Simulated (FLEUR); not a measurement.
# How all numerical settings together moves the magnetism of 1 ML Co on Mo(001), 2 substrate layers, part 2 of 2

Two starts of 1 ML Co on Mo(001), 2 substrate layers are run at each rung of all numerical settings together. Which rung is enough?

FLEUR MaX-R8.1; PBEsol; all-electron FLAPW film, Dirac cores, scalar-relativistic bands.

So far, largest spin moment in the muffin-tin sphere (μB): step 2 (rung 1 (Kmax 2.34 1/bohr, mesh 4×4×1), start ferro +) 1.03; step 3 (rung 1 (Kmax 2.34 1/bohr, mesh 2×4×1), start antiferro q=(1/2,1/2,0) +-) 1.31; step 4 (rung 2 (Kmax 2.88 1/bohr, mesh 6×6×1), start ferro +) 1.41; step 5 (rung 2 (Kmax 2.88 1/bohr, mesh 3×6×1), start antiferro q=(1/2,1/2,0) +-) 1.65.

## (6) Rung 3 (Kmax 3.6 1/bohr, mesh 8×8×1), start ferro +

The k list default-1 (kpts.xml, not shown) is a Γ-centred 8×8×1 mesh.

Input file inp.xml:

```
<?xml version="1.0" encoding="UTF-8" standalone="no"?>
<fleurInput fleurInputVersion="0.39">
   <comment>
      CoMo2
   </comment>
   <calculationSetup>
      <cutoffs Kmax="3.6" Gmax="10.8" GmaxXC="10.8" numbands="0"/>
      <scfLoop itmax="120" minDistance="0.00002" maxIterBroyd="15" imix="Anderson" alpha="0.03" precondParam="0.0" spinf="2.0" sdNocoIR="T"/>
      <coreElectrons ctail="T" frcor="F" kcrel="0" coretail_lmax="0"/>
      <xcFunctional name="PBEs" relativisticCorrections="F"/>
      <magnetism jspins="2"/>
      <soc l_soc="F" theta="0.0" phi="0.0" spav="F"/>
      <expertModes spex="0" secvar="F"/>
      <geometryOptimization l_f="F" forcealpha="1.0" forcemix="BFGS" epsdisp="0.00001" epsforce="0.00001"/>
      <ldaU l_linMix="F" mixParam="0.05" spinf="1.0"/>
   </calculationSetup>
   <cell>
      <bzIntegration valenceElectrons="45.0" mode="hist" fermiSmearingEnergy="0.00293995">
         <kPointListSelection listName="default-1"/>
         <xi:include xmlns:xi="http://www.w3.org/2001/XInclude" href="kpts.xml"> </xi:include>
      </bzIntegration>
      <xi:include xmlns:xi="http://www.w3.org/2001/XInclude" href="sym.xml"> </xi:include>
      <filmLattice scale="1.0" dVac="11.06" dTilda="13.56">
         <bravaisMatrixFilm>
            <row-1>    5.9466468606750178     0.0000000000000000</row-1>
            <row-2>    0.0000000000000000     5.9466468606750178</row-2>
         </bravaisMatrixFilm>
         <vacuumEnergyParameters vacuum="1" spinUp="-.25" spinDown="-.25"/>
         <vacuumEnergyParameters vacuum="2" spinUp="-.25" spinDown="-.25"/>
      </filmLattice>
   </cell>
   <atomSpecies>
      <species name="Molybdenum (Mo)" element="Mo" atomicNumber="42">
         <mtSphere radius="2.35" gridPoints="777" logIncrement="0.016"/>
         <atomicCutoffs lmax="8" lnonsphr="6"/>
         <electronConfig flipSpins="F">
            <coreConfig>(1s1/2) (2s1/2) (2p1/2) (2p3/2) (3s1/2) (3p1/2) (3p3/2) (3d3/2) (3d5/2)</coreConfig>
            <valenceConfig>(4s1/2) (4p1/2) (4p3/2) (5s1/2) (4d3/2) (4d5/2)</valenceConfig>
            <stateOccupation state="(5s1/2)" spinUp="0.500000" spinDown="0.500000"/>
            <stateOccupation state="(4d3/2)" spinUp="1.000000" spinDown="1.000000"/>
            <stateOccupation state="(4d5/2)" spinUp="1.500000" spinDown="1.500000"/>
         </electronConfig>
         <energyParameters s="5" p="5" d="4" f="4"/>
         <lo type="SCLO" l="0" n="4" eDeriv="0"/>
         <lo type="SCLO" l="1" n="4" eDeriv="0"/>
      </species>
      <species name="Cobalt (Co2.000" element="Co" atomicNumber="27">
         <mtSphere radius="2.35" gridPoints="777" logIncrement="0.016"/>
         <atomicCutoffs lmax="8" lnonsphr="6"/>
         <electronConfig flipSpins="F">
            <coreConfig>(1s1/2) (2s1/2) (2p1/2) (2p3/2)</coreConfig>
            <valenceConfig>(3s1/2) (3p1/2) (3p3/2) (4s1/2) (3d3/2) (3d5/2)</valenceConfig>
            <stateOccupation state="(3d3/2)" spinUp="1.5" spinDown="1.3"/>
            <stateOccupation state="(3d5/2)" spinUp="3.0" spinDown="1.2"/>
         </electronConfig>
         <energyParameters s="4" p="4" d="3" f="4"/>
         <lo type="SCLO" l="0" n="3" eDeriv="0"/>
         <lo type="SCLO" l="1" n="3" eDeriv="0"/>
      </species>
   </atomSpecies>
   <atomGroups>
      <atomGroup species="Molybdenum (Mo)">
         <filmPos label="                   1">.0000000000 .0000000000 -2.7803032971</filmPos>
         <force calculate="T" relaxXYZ="TTT"/>
      </atomGroup>
      <atomGroup species="Molybdenum (Mo)">
         <filmPos label="                   2">1.000/2.000 1.000/2.000 .1930290374</filmPos>
         <force calculate="T" relaxXYZ="TTT"/>
      </atomGroup>
      <atomGroup species="Cobalt (Co2.000">
         <filmPos label="                   3">.0000000000 .0000000000 2.7803032971</filmPos>
         <force calculate="T" relaxXYZ="TTT"/>
      </atomGroup>
   </atomGroups>
   <output dos="F" band="F" slice="F">
      <bandDOS minEnergy="-.5*Htr" maxEnergy="0.5*Htr" sigma="0.015" storeEVData="T"/>
      <plotting iplot="0" polar="F">
         <plot TwoD="T" vec1="  1.0  0.0  0.0" vec2="  0.0  1.0  0.0" vec3="  0.0  0.0  1.0" zero="  0.0  0.0 -0.5" file="plot"/>
      </plotting>
      <moessbauerParams electricFieldGradient="F" isomerShift="F" coreHyperfine="F" valenceHyperfine="F"/>
   </output>
</fleurInput>
```

Input file crystal.txt:

```
CoMo2
&input film=T cartesian=F /
3.14683000000  0.00000000000  0.00000000000
0.00000000000  3.14683000000  0.00000000000
0.00000000000  0.00000000000  1.00000000000
1.8897261246
1.0 1.0 1.0

3
42 0.00000000000  0.00000000000  -2.78030329709
42 0.50000000000  0.50000000000  0.19302903739
27 0.00000000000  0.00000000000  2.78030329709 : 2.000

&kpt div1=8 div2=8 div3=1 gamma=T /
```

On the command line:

```console
> OMP_NUM_THREADS=1 inpgen -f crystal.txt > inpgen.log  # inp.xml is then edited as shown
> OMP_NUM_THREADS=1 mpirun -n 4 fleur_MPI > fleur.log
```

It took 57 s on 4 MPI ranks of AMD EPYC 9R45, shared host; peak memory 0.36 GiB.

Numbers from this step:

```yaml
free_energy: -258153.2641 eV
program_s_band_gap_on_this_mesh_in_a_metal_only_a_level_spacing: 0.002873 eV
magnetization: 1.439 μB
final_state: ferromagnetic
largest_moment: 1.417 μB
```

The largest moment moves by +0.01 μB from rung 2, at 2.0 times its CPU time.

## (7) Rung 3 (Kmax 3.6 1/bohr, mesh 4×8×1), start antiferro q=(1/2,1/2,0) +-

The k list default-1 (kpts.xml, not shown) is a Γ-centred 4×8×1 mesh.

inp.xml, as its differences from that of step 6:

```diff
@@ -17,3 +17,3 @@
    <cell>
-      <bzIntegration valenceElectrons="45.0" mode="hist" fermiSmearingEnergy="0.00293995">
+      <bzIntegration valenceElectrons="90.0" mode="hist" fermiSmearingEnergy="0.00293995">
          <kPointListSelection listName="default-1"/>
@@ -24,4 +24,4 @@
          <bravaisMatrixFilm>
-            <row-1>    5.9466468606750178     0.0000000000000000</row-1>
-            <row-2>    0.0000000000000000     5.9466468606750178</row-2>
+            <row-1>   11.8932937213500356     0.0000000000000000</row-1>
+            <row-2>    5.9466468606750178     5.9466468606750178</row-2>
          </bravaisMatrixFilm>
@@ -59,2 +59,15 @@
       </species>
+      <species name="Cobalt (Co-2.000" element="Co" atomicNumber="27">
+         <mtSphere radius="2.35" gridPoints="777" logIncrement="0.016"/>
+         <atomicCutoffs lmax="8" lnonsphr="6"/>
+         <electronConfig flipSpins="F">
+            <coreConfig>(1s1/2) (2s1/2) (2p1/2) (2p3/2)</coreConfig>
+            <valenceConfig>(3s1/2) (3p1/2) (3p3/2) (4s1/2) (3d3/2) (3d5/2)</valenceConfig>
+            <stateOccupation state="(3d3/2)" spinUp="1.3" spinDown="1.5"/>
+            <stateOccupation state="(3d5/2)" spinUp="1.2" spinDown="3.0"/>
+         </electronConfig>
+         <energyParameters s="4" p="4" d="3" f="4"/>
+         <lo type="SCLO" l="0" n="3" eDeriv="0"/>
+         <lo type="SCLO" l="1" n="3" eDeriv="0"/>
+      </species>
    </atomSpecies>
@@ -66,3 +79,8 @@
       <atomGroup species="Molybdenum (Mo)">
-         <filmPos label="                   2">1.000/2.000 1.000/2.000 .1930290374</filmPos>
+         <filmPos label="                   2">1.000/2.000 .0000000000 -2.7803032971</filmPos>
+         <force calculate="T" relaxXYZ="TTT"/>
+      </atomGroup>
+      <atomGroup species="Molybdenum (Mo)">
+         <filmPos label="                   3">.0000000000 1.000/2.000 .1930290374</filmPos>
+         <filmPos label="                   4">1.000/2.000 1.000/2.000 .1930290374</filmPos>
          <force calculate="T" relaxXYZ="TTT"/>
@@ -70,3 +88,7 @@
       <atomGroup species="Cobalt (Co2.000">
-         <filmPos label="                   3">.0000000000 .0000000000 2.7803032971</filmPos>
+         <filmPos label="                   5">.0000000000 .0000000000 2.7803032971</filmPos>
+         <force calculate="T" relaxXYZ="TTT"/>
+      </atomGroup>
+      <atomGroup species="Cobalt (Co-2.000">
+         <filmPos label="                   6">1.000/2.000 .0000000000 2.7803032971</filmPos>
          <force calculate="T" relaxXYZ="TTT"/>
```

Input file crystal.txt:

```
CoMo2
&input film=T cartesian=F /
6.29366000000  0.00000000000  0.00000000000
3.14683000000  3.14683000000  0.00000000000
0.00000000000  0.00000000000  1.00000000000
1.8897261246
1.0 1.0 1.0

6
42 0.00000000000  0.00000000000  -2.78030329709
42 0.50000000000  0.00000000000  -2.78030329709
42 0.00000000000  0.50000000000  0.19302903739
42 0.50000000000  0.50000000000  0.19302903739
27 0.00000000000  0.00000000000  2.78030329709 : 2.000
27 0.50000000000  0.00000000000  2.78030329709 : -2.000

&kpt div1=4 div2=8 div3=1 gamma=T /
```

It took 3.2 min on 4 MPI ranks; peak memory 0.72 GiB; 13 min of CPU time.

Numbers from this step:

```
free energy                                                       : -516306.7309 eV
program's band gap on this mesh (in a metal only a level spacing) : 3.31e-8 eV
magnetization                                                     : 0 μB
final state                                                       : antiferromagnetic
largest moment                                                    : 1.730 μB
```

This start lies -101.4 meV a seeded atom from the first, a change of -19.1 meV since rung 2; its largest moment is 1.73 μB.

## (8) Rung 4 (Kmax 4.14 1/bohr, mesh 12×12×1), start ferro +

The k list default-1 (kpts.xml, not shown) is a Γ-centred 12×12×1 mesh.

inp.xml, as its differences from that of step 7:

```diff
@@ -6,3 +6,3 @@
    <calculationSetup>
-      <cutoffs Kmax="3.6" Gmax="10.8" GmaxXC="10.8" numbands="0"/>
+      <cutoffs Kmax="4.14" Gmax="12.4" GmaxXC="12.4" numbands="0"/>
       <scfLoop itmax="120" minDistance="0.00002" maxIterBroyd="15" imix="Anderson" alpha="0.03" precondParam="0.0" spinf="2.0" sdNocoIR="T"/>
@@ -17,3 +17,3 @@
    <cell>
-      <bzIntegration valenceElectrons="90.0" mode="hist" fermiSmearingEnergy="0.00293995">
+      <bzIntegration valenceElectrons="45.0" mode="hist" fermiSmearingEnergy="0.00293995">
          <kPointListSelection listName="default-1"/>
@@ -24,4 +24,4 @@
          <bravaisMatrixFilm>
-            <row-1>   11.8932937213500356     0.0000000000000000</row-1>
-            <row-2>    5.9466468606750178     5.9466468606750178</row-2>
+            <row-1>    5.9466468606750178     0.0000000000000000</row-1>
+            <row-2>    0.0000000000000000     5.9466468606750178</row-2>
          </bravaisMatrixFilm>
@@ -34,3 +34,3 @@
          <mtSphere radius="2.35" gridPoints="777" logIncrement="0.016"/>
-         <atomicCutoffs lmax="8" lnonsphr="6"/>
+         <atomicCutoffs lmax="10" lnonsphr="8"/>
          <electronConfig flipSpins="F">
@@ -48,3 +48,3 @@
          <mtSphere radius="2.35" gridPoints="777" logIncrement="0.016"/>
-         <atomicCutoffs lmax="8" lnonsphr="6"/>
+         <atomicCutoffs lmax="10" lnonsphr="8"/>
          <electronConfig flipSpins="F">
@@ -54,15 +54,2 @@
             <stateOccupation state="(3d5/2)" spinUp="3.0" spinDown="1.2"/>
-         </electronConfig>
-         <energyParameters s="4" p="4" d="3" f="4"/>
-         <lo type="SCLO" l="0" n="3" eDeriv="0"/>
-         <lo type="SCLO" l="1" n="3" eDeriv="0"/>
-      </species>
-      <species name="Cobalt (Co-2.000" element="Co" atomicNumber="27">
-         <mtSphere radius="2.35" gridPoints="777" logIncrement="0.016"/>
-         <atomicCutoffs lmax="8" lnonsphr="6"/>
-         <electronConfig flipSpins="F">
-            <coreConfig>(1s1/2) (2s1/2) (2p1/2) (2p3/2)</coreConfig>
-            <valenceConfig>(3s1/2) (3p1/2) (3p3/2) (4s1/2) (3d3/2) (3d5/2)</valenceConfig>
-            <stateOccupation state="(3d3/2)" spinUp="1.3" spinDown="1.5"/>
-            <stateOccupation state="(3d5/2)" spinUp="1.2" spinDown="3.0"/>
          </electronConfig>
@@ -79,8 +66,3 @@
       <atomGroup species="Molybdenum (Mo)">
-         <filmPos label="                   2">1.000/2.000 .0000000000 -2.7803032971</filmPos>
-         <force calculate="T" relaxXYZ="TTT"/>
-      </atomGroup>
-      <atomGroup species="Molybdenum (Mo)">
-         <filmPos label="                   3">.0000000000 1.000/2.000 .1930290374</filmPos>
-         <filmPos label="                   4">1.000/2.000 1.000/2.000 .1930290374</filmPos>
+         <filmPos label="                   2">1.000/2.000 1.000/2.000 .1930290374</filmPos>
          <force calculate="T" relaxXYZ="TTT"/>
@@ -88,7 +70,3 @@
       <atomGroup species="Cobalt (Co2.000">
-         <filmPos label="                   5">.0000000000 .0000000000 2.7803032971</filmPos>
-         <force calculate="T" relaxXYZ="TTT"/>
-      </atomGroup>
-      <atomGroup species="Cobalt (Co-2.000">
-         <filmPos label="                   6">1.000/2.000 .0000000000 2.7803032971</filmPos>
+         <filmPos label="                   3">.0000000000 .0000000000 2.7803032971</filmPos>
          <force calculate="T" relaxXYZ="TTT"/>
```

Input file crystal.txt:

```
CoMo2
&input film=T cartesian=F /
3.14683000000  0.00000000000  0.00000000000
0.00000000000  3.14683000000  0.00000000000
0.00000000000  0.00000000000  1.00000000000
1.8897261246
1.0 1.0 1.0

3
42 0.00000000000  0.00000000000  -2.78030329709
42 0.50000000000  0.50000000000  0.19302903739
27 0.00000000000  0.00000000000  2.78030329709 : 2.000

&kpt div1=12 div2=12 div3=1 gamma=T /
```

The job ended after 2.4 min (4 MPI ranks; peak memory 0.45 GiB; 9.7 min of CPU time).

This step gave:

```
free energy                                                       : -258153.4047 eV
program's band gap on this mesh (in a metal only a level spacing) : 0.004046 eV
magnetization                                                     : 1.477 μB
final state                                                       : ferromagnetic
largest moment                                                    : 1.417 μB
```

The largest moment is that of rung 3, at 2.6 times its CPU time.

## (9) Rung 4 (Kmax 4.14 1/bohr, mesh 6×12×1), start antiferro q=(1/2,1/2,0) +-

The k list default-1 (kpts.xml, not shown) is a Γ-centred 6×12×1 mesh.

inp.xml, as its differences from that of step 8:

```diff
@@ -17,3 +17,3 @@
    <cell>
-      <bzIntegration valenceElectrons="45.0" mode="hist" fermiSmearingEnergy="0.00293995">
+      <bzIntegration valenceElectrons="90.0" mode="hist" fermiSmearingEnergy="0.00293995">
          <kPointListSelection listName="default-1"/>
@@ -24,4 +24,4 @@
          <bravaisMatrixFilm>
-            <row-1>    5.9466468606750178     0.0000000000000000</row-1>
-            <row-2>    0.0000000000000000     5.9466468606750178</row-2>
+            <row-1>   11.8932937213500356     0.0000000000000000</row-1>
+            <row-2>    5.9466468606750178     5.9466468606750178</row-2>
          </bravaisMatrixFilm>
@@ -59,2 +59,15 @@
       </species>
+      <species name="Cobalt (Co-2.000" element="Co" atomicNumber="27">
+         <mtSphere radius="2.35" gridPoints="777" logIncrement="0.016"/>
+         <atomicCutoffs lmax="10" lnonsphr="8"/>
+         <electronConfig flipSpins="F">
+            <coreConfig>(1s1/2) (2s1/2) (2p1/2) (2p3/2)</coreConfig>
+            <valenceConfig>(3s1/2) (3p1/2) (3p3/2) (4s1/2) (3d3/2) (3d5/2)</valenceConfig>
+            <stateOccupation state="(3d3/2)" spinUp="1.3" spinDown="1.5"/>
+            <stateOccupation state="(3d5/2)" spinUp="1.2" spinDown="3.0"/>
+         </electronConfig>
+         <energyParameters s="4" p="4" d="3" f="4"/>
+         <lo type="SCLO" l="0" n="3" eDeriv="0"/>
+         <lo type="SCLO" l="1" n="3" eDeriv="0"/>
+      </species>
    </atomSpecies>
@@ -66,3 +79,8 @@
       <atomGroup species="Molybdenum (Mo)">
-         <filmPos label="                   2">1.000/2.000 1.000/2.000 .1930290374</filmPos>
+         <filmPos label="                   2">1.000/2.000 .0000000000 -2.7803032971</filmPos>
+         <force calculate="T" relaxXYZ="TTT"/>
+      </atomGroup>
+      <atomGroup species="Molybdenum (Mo)">
+         <filmPos label="                   3">.0000000000 1.000/2.000 .1930290374</filmPos>
+         <filmPos label="                   4">1.000/2.000 1.000/2.000 .1930290374</filmPos>
          <force calculate="T" relaxXYZ="TTT"/>
@@ -70,3 +88,7 @@
       <atomGroup species="Cobalt (Co2.000">
-         <filmPos label="                   3">.0000000000 .0000000000 2.7803032971</filmPos>
+         <filmPos label="                   5">.0000000000 .0000000000 2.7803032971</filmPos>
+         <force calculate="T" relaxXYZ="TTT"/>
+      </atomGroup>
+      <atomGroup species="Cobalt (Co-2.000">
+         <filmPos label="                   6">1.000/2.000 .0000000000 2.7803032971</filmPos>
          <force calculate="T" relaxXYZ="TTT"/>
```

Input file crystal.txt:

```
CoMo2
&input film=T cartesian=F /
6.29366000000  0.00000000000  0.00000000000
3.14683000000  3.14683000000  0.00000000000
0.00000000000  0.00000000000  1.00000000000
1.8897261246
1.0 1.0 1.0

6
42 0.00000000000  0.00000000000  -2.78030329709
42 0.50000000000  0.00000000000  -2.78030329709
42 0.00000000000  0.50000000000  0.19302903739
42 0.50000000000  0.50000000000  0.19302903739
27 0.00000000000  0.00000000000  2.78030329709 : 2.000
27 0.50000000000  0.00000000000  2.78030329709 : -2.000

&kpt div1=6 div2=12 div3=1 gamma=T /
```

Wall time 11 min (4 MPI ranks); peak memory 1.1 GiB; 45 min of CPU time.

Read from the output:

* free energy: -516307.0171 eV
* program's band gap on this mesh (in a metal only a level spacing): 1.42e-8 eV
* magnetization: 0 μB
* final state: antiferromagnetic
* largest moment: 1.742 μB

This start lies -103.8 meV a seeded atom from the first, a change of -2.5 meV since rung 3; its largest moment is 1.74 μB.

## (10) The rungs together

Ladder, by row:

```
rung  Kmax (1/bohr)     mesh  lmax, lnonsphr  state from the first start  state from the second start  second less first (meV a seeded atom)  moment, first (μB)  moment, second (μB)  CPU time (s), all starts
   1           2.34    4x4x1            6, 4               ferromagnetic            antiferromagnetic                                 -117.6               1.031                1.307                     130.8
   2           2.88    6x6x1            6, 6               ferromagnetic            antiferromagnetic                                 -82.22               1.407                1.655                     369.7
   3            3.6    8x8x1            8, 6               ferromagnetic            antiferromagnetic                                 -101.4               1.417                 1.73                     989.2
   4           4.14  12x12x1           10, 8               ferromagnetic            antiferromagnetic                                 -103.8               1.417                1.742                      3272
```

## (11) Summary of results

```yaml
range_of_the_moment_in_the_table_second_start: 1.31 to 1.74 μB
range_of_cpu_time: 2.2 min to 55 min
range_of_the_energy_difference: -118 to -82.2 meV a seeded atom
first_rung_from_which_all_stay_within_5p2_mev_of_the_last_moments_within_0p06_mu_b: 3
```

In words: From rung 3 on the result stays within 2.5 meV of the last rung, inside the margin of 5.2 meV (5 % of the last value, 2 meV at least; moments within 0.06 μB), at 30 % of the last rung's cost. The second start ends lower on every rung, so the sign of the difference is steady; whether functional and cell give the true order is another matter. Differences are of free energies, so a wide smearing enters them. A substrate of 2 unrelaxed layers is a model; thickness and relaxation can move these numbers.

[Logs and program files are shortened in this print: banners, set-up blocks, solver, clock and traceback lines can be left out without a mark of their own.]

[Logs are printed without paths, hosts, clocks, repeated set-up lines and the standing remarks that a program may print on its own settings, such as how far it seeks lower states.]

[Hosts, paths, dates, database ids (printed as entryN), source tags and the programs' standing remarks are cut or masked in the printed files.]

[Where a cell is said to come from a database of computed structures, the database is the Materials Project.]
